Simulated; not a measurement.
# CH3 on Al(100), bridge start, 2x2 cell: work function, bands and core levels, part 3 of 5

Wanted: core-level shifts and unfolded surface bands for CH3 on Al(100), bridge start, 2x2 cell.

DFT, PBE, plane-wave PAW, default files, scalar-relativistic.

So far, work function, upper face (eV): step 2 (the clean face) 4.27; step 3 (relaxing the atoms) 4.26.

### 4. Layer-resolved bands, DOS and potential

The main run: bands along the zone's path, each state's share in the top and middle regions, the DOS and the planar potential. The cell holds 4 small cells, so the bands are unfolded.

The input, input.yaml:

```yaml
crystal:
  lattice:
    - [5.713422792, 0.0, 0.0]
    - [0.0, 5.713422792, 0.0]
    - [0.0, 0.0, 24.99]
  atoms:
    - { symbol: H, position: [0.6608639876, 1.11077e-05, 0.7264989115] }
    - { symbol: H, position: [0.3898418505, 0.1563894988, 0.7240714831] }
    - { symbol: H, position: [0.3898643723, 0.8435946438, 0.7240716945] }
    - { symbol: C, position: [0.4828783554, -1.4236e-06, 0.7098426931] }
    - { symbol: Al, position: [-0.0035594471, -1.233e-06, 0.6206781199] }
    - { symbol: Al, position: [0.4975125071, -9.487e-07, 0.6290869877] }
    - { symbol: Al, position: [-0.0007031248, 0.4999987004, 0.6246908989] }
    - { symbol: Al, position: [0.5007785324, 0.4999986625, 0.6206896421] }
    - { symbol: Al, position: [0.2503889974, 0.2488698989, 0.5429446036] }
    - { symbol: Al, position: [0.7483759479, 0.2491815835, 0.5426126555] }
    - { symbol: Al, position: [0.2503891393, 0.7511284479, 0.5429446688] }
    - { symbol: Al, position: [0.7483755738, 0.750817001, 0.5426127686] }
    - { symbol: Al, position: [0.0, 0.0, 0.461784714] }
    - { symbol: Al, position: [0.5, 0.0, 0.461784714] }
    - { symbol: Al, position: [0.0, 0.5, 0.461784714] }
    - { symbol: Al, position: [0.5, 0.5, 0.461784714] }
    - { symbol: Al, position: [0.25, 0.25, 0.380952381] }
    - { symbol: Al, position: [0.75, 0.25, 0.380952381] }
    - { symbol: Al, position: [0.25, 0.75, 0.380952381] }
    - { symbol: Al, position: [0.75, 0.75, 0.380952381] }
    - { symbol: Al, position: [0.0, 0.0, 0.300120048] }
    - { symbol: Al, position: [0.5, 0.0, 0.300120048] }
    - { symbol: Al, position: [0.0, 0.5, 0.300120048] }
    - { symbol: Al, position: [0.5, 0.5, 0.300120048] }
kpoints:
  mp_grid: { grid: [8, 8, 1] }
scf:
  occupations: { method: fermi_dirac, width: 0.05 }
  n_extra_bands: 24
hamiltonian:
  xc: pbe
  pseudopotentials: { kind: paw }
output:
  forces: true
  write_potential: true
  volumetric_format: []
  efg: { contact_densities: true }
  dos:
    projected:
      site_lists:
        adsorbate: [0, 1, 2, 3]
        layer_1: [4, 5, 6, 7]
        layer_2: [8, 9, 10, 11]
        layer_3: [12, 13, 14, 15]
        other_layers: [16, 17, 18, 19, 20, 21, 22, 23]
    de: 0.05
    e_range: [-30, 12]
    method: { smearing: { sigma: 0.15, scheme: gaussian } }
  eigenstates:
    kpoints:
      - [0.0, 0.0, 0.0]
      - [-0.07142857, -0.07142857, 0.0]
      - [-0.14285714, -0.14285714, 0.0]
      - [-0.21428571, -0.21428571, 0.0]
      - [-0.28571429, -0.28571429, 0.0]
      - [-0.35714286, -0.35714286, 0.0]
      # [... 24 more points ...]
      - [0.0, -0.2, 0.0]
      - [0.0, -0.1, 0.0]
    e_range: [-8.0, 4.0]
    unfold:
      supercell_matrix: [[2, 0, 0], [0, 2, 0], [0, 0, 1]]
      layers:
        axis: 3
        edges: [0.140056, 0.416966, 0.417066, 0.581715, 0.581815, 0.886561]
efield:
  axis: 3
  dipole_correction: true
```

Launch:

```
$ dft run input.yaml --threads 4 --pin off --max-ram 12288MiB --backend cpu --events-out ev --progress --plain --runs-dir out
```

Numbers of over 12 decimals in the logs are rounded to 6 here.

What it wrote:

```text
Warning: at least one further symmetry operation maps every atom of the structure, as the run holds it, onto an atom to within 2.69e-5 (fractional), and is not used: no operation is sought that the atoms, as the run holds them, miss by more than 2.00e-5, twice crystal.symmetry.tolerance (1.0e-5). The run uses 1 unitary operations. The run imposes no operation that its atoms and lattice do not hold. Figures that only  [...]
[...]
Crystal: 24 atoms, lattice volume = 815.754 Å³
Basis set: ecut = 420 eV, 16055 PW (Γ), exchange–correlation on 80×80×360 points (8 copies of the dense FFT grid, shifted against one another)
Bands: 58, of which v1, the nominal top of the filled ones, is band 34 counted from 1 (33 counted from 0)
Symmetry: 1 space group operations
[...]
k-points: 34 of 64 (time reversal used)
[...]
SCF iter   1: F=—  HF=-11045.333185 eV  |F-HF|=—  |Δ(HF+E_count)|=         —  Δρ=1.77e-3  dr2=1.37e-1  ethr=1.77e-3  p=-0.007 e·Å  D=-1.50e-3 V/Å  ΔV_dip=0.04 eV  dr2_dipole=2.12e-2  V_vac-E_F(+/−)=4.19/4.15 eV  ⟨swp⟩=7.8  Hψ=11309  notcnv=0  defer=232
[...]
SCF iter   7: F=-11045.326729 eV  HF=-11045.326729 eV  |F-HF|=1.41e-8  |Δ(HF+E_count)|=   2.35e-7  Δρ=7.53e-7  dr2=1.17e-8  ethr=1.49e-10  p=0.008 e·Å  D=1.69e-3 V/Å  ΔV_dip=-0.04 eV  dr2_dipole=1.45e-9  V_vac-E_F(+/−)=4.27/4.31 eV  ⟨swp⟩=35.5  Hψ=21110  notcnv=0
SCF 1 converged in 7 iterations: F = -11045.326729 eV  dr2 = 1.17e-8
[...]
efield: sawtooth ramp at fractional position 0.9633 (kept from the solve that this one continues, or follows in the run), width 0.1000; the density the first Hamiltonian is built on has a dipole p = 0.008 e·Å; the dipole correction subtracts the counter field D = 1.69e-3 V/Å, which shifts the + side's vacuum level by -0.04 eV against the − side's; the planar-averaged density in the ramp window peaks in size at 5.8e-6 e/Å³
[...]
SCF converged after 7 iterations
Free energy (F): -11045.326729 eV
[...]
Internal energy: -11045.257058 eV  (E = F + TS)
E sigma→0 (E₀):  -11045.291894 eV
Entropy (-TS):   -0.069671 eV (-2.903 meV/atom)
Fermi energy:    0.892112 eV
Dipole field:    D = 0.001662 V/Å  (p = 0.007491 e·Å, saw-weighted, corrected)
Work function:   Φ+ = 4.2667 eV   Φ− = 4.3082 eV
[...]
--- Forces (eV/Å), atoms counted from 1 ---
  atom   1  H      0.00002239     0.00001088     0.00642793
  atom   2  H      0.00628434     0.00042491     0.00361397
  atom   3  H      0.00627005    -0.00042419     0.00360736
  atom   4  C     -0.01004097    -0.00000542    -0.00947850
  atom   5  Al     0.00883562     0.00000172     0.00534304
  atom   6  Al    -0.00560395     0.00000105     0.05945805
  atom   7  Al     0.00635791     0.00000198     0.05307663
  atom   8  Al    -0.00374301    -0.00000050     0.00456781
  atom   9  Al    -0.02353973     0.02271382     0.06284166
  atom  10  Al     0.02613229     0.02430024     0.06724185
  atom  11  Al    -0.02354541    -0.02271160     0.06283970
  atom  12  Al     0.02613958    -0.02429928     0.06723619
  atom  13  Al     0.01306944    -0.00000614    -0.03350516
  atom  14  Al    -0.01285508    -0.00000485     0.09149061
  atom  15  Al    -0.00111114    -0.00000079    -0.04266415
  atom  16  Al    -0.00533297    -0.00000160    -0.03427531
  atom  17  Al    -0.01733867     0.00799868     0.03585753
  atom  18  Al     0.01387040     0.02363252     0.03421011
  atom  19  Al    -0.01733722    -0.00799828     0.03585738
  atom  20  Al     0.01386909    -0.02363241     0.03421008
  atom  21  Al     0.00229699     0.00000035    -0.10812389
  atom  22  Al    -0.00372852    -0.00000113    -0.15273592
  atom  23  Al    -0.01102029    -0.00000057    -0.13884904
  atom  24  Al     0.01203801     0.00000008    -0.10824285
  max |Σ_I F_I| component: 1.08e-5 eV/Å
--- PAW observables at the nuclei: V_zz in 10²¹ V/m², potentials from the cell's mean, atoms counted from 1 ---
  atom   1  H  V_zz =    +2.814584   η = 0.0327   by run symmetry: allowed
            electrostatic potential = -35.986826 V   contact ρ = 3.208779 e/Å³
  atom   2  H  V_zz =    +2.812491   η = 0.0346   by run symmetry: allowed
            electrostatic potential = -35.985178 V   contact ρ = 3.209098 e/Å³
  atom   3  H  V_zz =    +2.812493   η = 0.0346   by run symmetry: allowed
            electrostatic potential = -35.985182 V   contact ρ = 3.209099 e/Å³
  atom   4  C  V_zz =    -0.305137   η = 0.0189   by run symmetry: allowed
            electrostatic potential = -408.584798 V   contact ρ = 866.757132 e/Å³
  atom   5  Al V_zz =    +0.905829   η = 0.1935   by run symmetry: allowed
            electrostatic potential = -1221.535827 V   contact ρ = 10089.926460 e/Å³
  atom   6  Al V_zz =    -5.014001   η = 0.0001   by run symmetry: allowed
            electrostatic potential = -1221.409235 V   contact ρ = 10086.097654 e/Å³
  atom   7  Al V_zz =    +0.923032   η = 0.0048   by run symmetry: allowed
            electrostatic potential = -1221.236883 V   contact ρ = 10089.625057 e/Å³
  atom   8  Al V_zz =    +0.910870   η = 0.1921   by run symmetry: allowed
            electrostatic potential = -1221.535454 V   contact ρ = 10089.926511 e/Å³
  atom   9  Al V_zz =    +0.428103   η = 0.1958   by run symmetry: allowed
            electrostatic potential = -1221.265466 V   contact ρ = 10086.774493 e/Å³
  atom  10  Al V_zz =    +0.508800   η = 0.1604   by run symmetry: allowed
            electrostatic potential = -1221.270181 V   contact ρ = 10086.815577 e/Å³
  atom  11  Al V_zz =    +0.428084   η = 0.1957   by run symmetry: allowed
            electrostatic potential = -1221.265464 V   contact ρ = 10086.774486 e/Å³
  atom  12  Al V_zz =    +0.508783   η = 0.1605   by run symmetry: allowed
            electrostatic potential = -1221.270178 V   contact ρ = 10086.815569 e/Å³
  atom  13  Al V_zz =    +0.496726   η = 0.0480   by run symmetry: allowed
            electrostatic potential = -1221.355443 V   contact ρ = 10087.475245 e/Å³
  atom  14  Al V_zz =    +0.031160   η = 0.6625   by run symmetry: allowed
            electrostatic potential = -1221.343452 V   contact ρ = 10086.785177 e/Å³
  atom  15  Al V_zz =    -0.089425   η = 0.0521   by run symmetry: allowed
            electrostatic potential = -1221.421104 V   contact ρ = 10087.059962 e/Å³
  atom  16  Al V_zz =    +0.496221   η = 0.0474   by run symmetry: allowed
            electrostatic potential = -1221.355524 V   contact ρ = 10087.474724 e/Å³
  atom  17  Al V_zz =    -0.166283   η = 0.0358   by run symmetry: allowed
            electrostatic potential = -1221.299282 V   contact ρ = 10086.772633 e/Å³
  atom  18  Al V_zz =    -0.179340   η = 0.0454   by run symmetry: allowed
            electrostatic potential = -1221.302153 V   contact ρ = 10086.757344 e/Å³
  atom  19  Al V_zz =    -0.166283   η = 0.0358   by run symmetry: allowed
            electrostatic potential = -1221.299282 V   contact ρ = 10086.772631 e/Å³
  atom  20  Al V_zz =    -0.179340   η = 0.0454   by run symmetry: allowed
            electrostatic potential = -1221.302153 V   contact ρ = 10086.757343 e/Å³
  atom  21  Al V_zz =    +1.423002   η = 0.0927   by run symmetry: allowed
            electrostatic potential = -1221.256490 V   contact ρ = 10089.850109 e/Å³
  atom  22  Al V_zz =    +0.840114   η = 0.0010   by run symmetry: allowed
            electrostatic potential = -1221.357831 V   contact ρ = 10089.595408 e/Å³
  atom  23  Al V_zz =    +0.520634   η = 0.0019   by run symmetry: allowed
            electrostatic potential = -1221.365801 V   contact ρ = 10089.646848 e/Å³
  atom  24  Al V_zz =    +1.421492   η = 0.0927   by run symmetry: allowed
            electrostatic potential = -1221.256650 V   contact ρ = 10089.849691 e/Å³
--- Band table (eV; the first three rows and the last of 34) ---
  k-point 0: bands = [... 30 lower, -0.3473, -0.3210, 0.3418, 0.5260, 0.5261, 0.7674, 0.8901, 1.4190, ... 20 higher]
  k-point 1: bands = [... 30 lower, 0.0299, 0.0913, 0.2566, 0.3289, 0.4908, 0.9985, 1.2913, 1.3538, ... 20 higher]
  k-point 2: bands = [... 30 lower, -0.4785, 0.0015, 0.9907, 1.1145, 1.2794, 1.4137, 1.4761, 1.4836, ... 20 higher]
  k-point 33: bands = [... 30 lower, 1.0108, 1.1367, 1.1530, 1.2380, 1.2381, 1.7166, 1.7943, 1.7949, ... 20 higher]
```

It took 2.2 min on 4 threads of Arm Neoverse V1, shared host; peak memory 2.5 GiB.

Numbers from this step:

```yaml
free_energy: -11045.3267 eV
energy_at_zero_smearing: -11045.2919 eV
smearing_term_ts: 0.06967 eV
fermi_energy: 0.8921 eV
share_of_occupied_states_in_no_projected_shell: 0.0142 of the occupied states in the window
dos_at_the_fermi_level: 8.712 states/eV/cell
work_function_upper_face: 4.266 eV
work_function_lower_face: 4.309 eV
```

A(k,E), total over k along the path and E. Zero: Fermi level.

Ten even steps from '0' (0.03 eV⁻¹) to '9' (5.06 eV⁻¹), each cell a mean:
```
44431024144442224202010200122645454
12331241342200102121110022221254411
22344411523200000212202011111175412
44663215244100000321100211112334144
65421252311111111132011311232215476
34313633220000000010021032211002723
23346344300000000021311011110004742
97622432200000000002112200000132249
45243332110000000013232200001320194
64342231011110000011311211124201526
63414101100101011100221033321014136
45331100110011110000321122100141244
32120200110000000011111310111411553
02210010011100000110033201134115310
00102011000111111100012044421153300
00220101100000100000023311112524000
00011200210000000001201311244350000
11133131122100000122113466545511111
00002111002210001220011133453100000
00002201100012221000110254310000000
00000220110000000001202200000000000
00000012012000000021011100000000000
```
Columns: k along the path (Å⁻¹) from 0 to 3.75; rows upwards: E (eV) from -7.7 to 3.49.

A(k,E), top over k along the path and E. Zero: Fermi level.

Values in eV⁻¹, 12 rows by 16 columns, each cell a mean:
```
0.42 0.41 0.24 0.39 0.40 0.42 0.46 0.41 0.26 0.21 0.19 0.27 0.32 0.41 0.59 0.44
0.40 0.54 0.47 0.37 0.36 0.14 0.08 0.13 0.29 0.23 0.17 0.23 0.22 0.33 0.56 0.36
0.77 0.43 0.36 0.36 0.21 0.20 0.22 0.22 0.26 0.18 0.30 0.30 0.32 0.26 0.36 0.81
0.45 0.50 0.46 0.32 0.08 0.06 0.08 0.06 0.15 0.28 0.20 0.23 0.19 0.13 0.43 0.46
0.66 0.38 0.35 0.21 0.16 0.07 0.07 0.08 0.18 0.27 0.26 0.12 0.14 0.34 0.24 0.65
0.46 0.36 0.21 0.18 0.15 0.20 0.17 0.19 0.17 0.25 0.25 0.34 0.39 0.22 0.40 0.42
0.28 0.25 0.19 0.17 0.16 0.14 0.18 0.14 0.15 0.28 0.28 0.25 0.18 0.38 0.34 0.31
0.11 0.22 0.19 0.12 0.19 0.22 0.15 0.19 0.22 0.15 0.35 0.35 0.48 0.34 0.33 0.11
0.10 0.20 0.21 0.23 0.12 0.14 0.21 0.17 0.10 0.22 0.33 0.34 0.27 0.38 0.20 0.10
0.47 0.53 0.55 0.45 0.49 0.34 0.29 0.32 0.47 0.45 0.62 0.81 0.76 0.59 0.48 0.48
0.07 0.10 0.22 0.26 0.15 0.25 0.25 0.25 0.15 0.24 0.22 0.23 0.19 0.09 0.08 0.07
0.01 0.02 0.10 0.16 0.21 0.05 0.03 0.03 0.18 0.16 0.14 0.03 0.03 0.02 0.02 0.01
```
Columns: k along the path (Å⁻¹) from 0 to 3.75; rows upwards: E (eV) from -7.7 to 3.49.

A(k,E), middle over k along the path and E. Zero: Fermi level.

Ten even steps from '_' (0.01 eV⁻¹) to '@' (2.50 eV⁻¹), each cell a mean:
```
------::..__..--__--==::--______--____..__..__..______....**--==::----
....::::....--..::==..::________......__..______............--::--....
....::==----__..--::::::__________........__..______..______##----....
----====::....==::--==____________--..__..____....______..::----..::--
==----......==::::....__....__..__..::..__..__::__..........__**::++==
::--==....==::--..--________________..____....__........______--++..::
..::::--==::------__________________--..::..__________________::##--..
****==::::--::::::____________________....__....____________::..::==**
--==::==--::--::______________________--..::....________..::..__..@@--
##==----::::--______..________________..::......____..::::..____--..##
==::--..==::__..________________________::....__::::::..______--__::==
======--..______________________________--....__....________--....--==
==::..::__..__________________________..__..__::________..--....--**==
__--..______..______..____________________--::..____..::--....--==::__
____..__..______________..........________..::__------::__..------____
____--..______..__________________________..--::....____..--::++______
______..__..____..______________________..____::......------++________
______--..__..____..__________________..____..--------::==++__________
________....__..____....__________....________..::::==**--____________
________::..__..________..........________..__..**++--..______________
__________--..__....____________________..__..::______________________
__________......__....______________....__......______________________
```
Columns: k along the path (Å⁻¹) from 0 to 3.75; rows upwards: E (eV) from -7.7 to 3.49.

A(k,E), bottom over k along the path and E. Zero: Fermi level.

Values in eV⁻¹, 12 rows by 16 columns, each cell a mean:
```
0.70 0.70 0.35 0.58 0.73 0.59 0.33 0.47 0.35 0.31 0.27 0.35 0.43 0.81 1.00 0.73
0.56 0.96 0.67 0.61 0.72 0.25 0.09 0.23 0.48 0.35 0.26 0.31 0.31 0.66 1.04 0.49
1.17 0.71 0.64 0.69 0.48 0.29 0.31 0.33 0.46 0.26 0.44 0.55 0.63 0.46 0.78 1.24
0.75 0.87 0.89 0.68 0.14 0.06 0.08 0.07 0.30 0.39 0.33 0.42 0.28 0.17 0.83 0.83
1.22 0.74 0.75 0.47 0.21 0.06 0.05 0.07 0.29 0.46 0.48 0.14 0.18 0.52 0.34 1.20
1.04 0.72 0.45 0.29 0.22 0.24 0.18 0.24 0.25 0.51 0.32 0.53 0.60 0.30 0.52 0.91
0.70 0.43 0.24 0.16 0.26 0.20 0.25 0.20 0.24 0.47 0.38 0.32 0.21 0.48 0.54 0.79
0.22 0.31 0.22 0.13 0.19 0.28 0.20 0.25 0.22 0.21 0.54 0.43 0.59 0.47 0.75 0.22
0.06 0.34 0.20 0.26 0.09 0.11 0.21 0.15 0.06 0.26 0.52 0.38 0.41 0.81 0.42 0.04
0.02 0.23 0.27 0.15 0.29 0.09 0.04 0.06 0.26 0.15 0.39 0.86 0.82 0.50 0.06 0.02
0.01 0.07 0.32 0.24 0.10 0.32 0.35 0.34 0.15 0.22 0.31 0.59 0.42 0.06 0.02 0.01
0.01 0.01 0.25 0.29 0.26 0.05 0.03 0.04 0.22 0.24 0.36 0.06 0.04 0.02 0.01 0.01
```
Columns: k along the path (Å⁻¹) from 0 to 3.75; rows upwards: E (eV) from -7.7 to 3.49.

Peaks of A(k,E) at the labelled points: for each region the eleven nearest the zero at most, each over 6 % of that point's highest, less those above the energy where the solved bands run out; weight and spread sum the levels within three half widths or 0.3 eV, so near peaks share levels. Peaks of the spectral function, the first 40 of 123 rows:

```
point  weight on  E (eV)  A (1/eV)  weight near the peak  rms spread of levels (eV)
    M      total    -5.6     0.895                 0.571                      0.155
    M      total    -5.3     0.617                 0.571                      0.155
    M      total   -2.62     4.518                 2.071                      0.052
    M      total   -1.76     4.818                 2.766                      0.184
    M      total   -1.26     4.507                  2.11                      0.065
    M      total   -0.38     5.885                 3.936                      0.151
    M      total    0.96     2.938                 1.287                      0.135
    M      total    1.48      5.81                 2.898                      0.087
    M      total    2.34      1.51                 0.563                      0.091
    M      total    3.34     3.196                 1.608                      0.122
    M        top    -5.6     0.864                  0.57                      0.155
    M        top    -5.3     0.582                  0.57                      0.155
    M        top   -4.26     0.128                 0.063                      0.152
    M        top   -2.62     0.365                 0.204                      0.132
    M        top   -1.76     0.921                 0.521                      0.176
    M        top   -1.32     0.533                 0.586                      0.231
    M        top   -0.36     1.474                 0.931                      0.139
    M        top    0.96     0.816                 0.418                       0.18
    M        top    1.48     1.482                 0.758                      0.103
    M        top    2.34     0.499                 0.214                      0.124
    M        top    3.34     0.627                 0.317                      0.125
    M     middle   -2.62      2.75                 1.253                      0.011
    M     middle   -1.76     1.728                 1.083                      0.201
    M     middle   -1.26     2.557                 1.259                      0.063
    M     middle   -0.38      2.18                 1.402                      0.146
    M     middle    0.96     0.993                 0.417                      0.116
    M     middle    1.48     1.923                  0.96                      0.086
    M     middle    2.34     0.408                 0.131                      0.063
    M     middle    3.34      1.37                  0.68                      0.113
    M     bottom   -2.62       1.4                 0.613                      0.006
    M     bottom   -1.76     2.166                  1.16                      0.159
    M     bottom   -1.26     1.429                 0.628                      0.066
    M     bottom   -0.38     2.235                 1.601                       0.16
    M     bottom    0.96     1.128                 0.451                      0.093
    M     bottom    1.48     2.401                 1.179                      0.076
    M     bottom    2.34     0.603                 0.217                      0.057
    M     bottom    3.34     1.197                  0.61                      0.127
    Γ      total    -5.6     0.584                 0.324                      0.153
    Γ      total    -5.3     0.398                 0.324                      0.153
    Γ      total   -4.24     1.058                 0.947                      0.158
```

(Part 3 of 5 ends here.)

[Logs are printed without paths, hosts, clocks, repeated set-up lines and the standing remarks that a program may print on its own settings, such as how far it seeks lower states.]

[Hosts, paths, dates, database ids (printed as entryN), source tags and the programs' standing remarks are cut or masked in the printed files.]

[Maps of the electrostatic potential energy from the program leave out the sawtooth potential of an applied field or a dipole correction, so their vacuum need not be flat; work functions include it.]
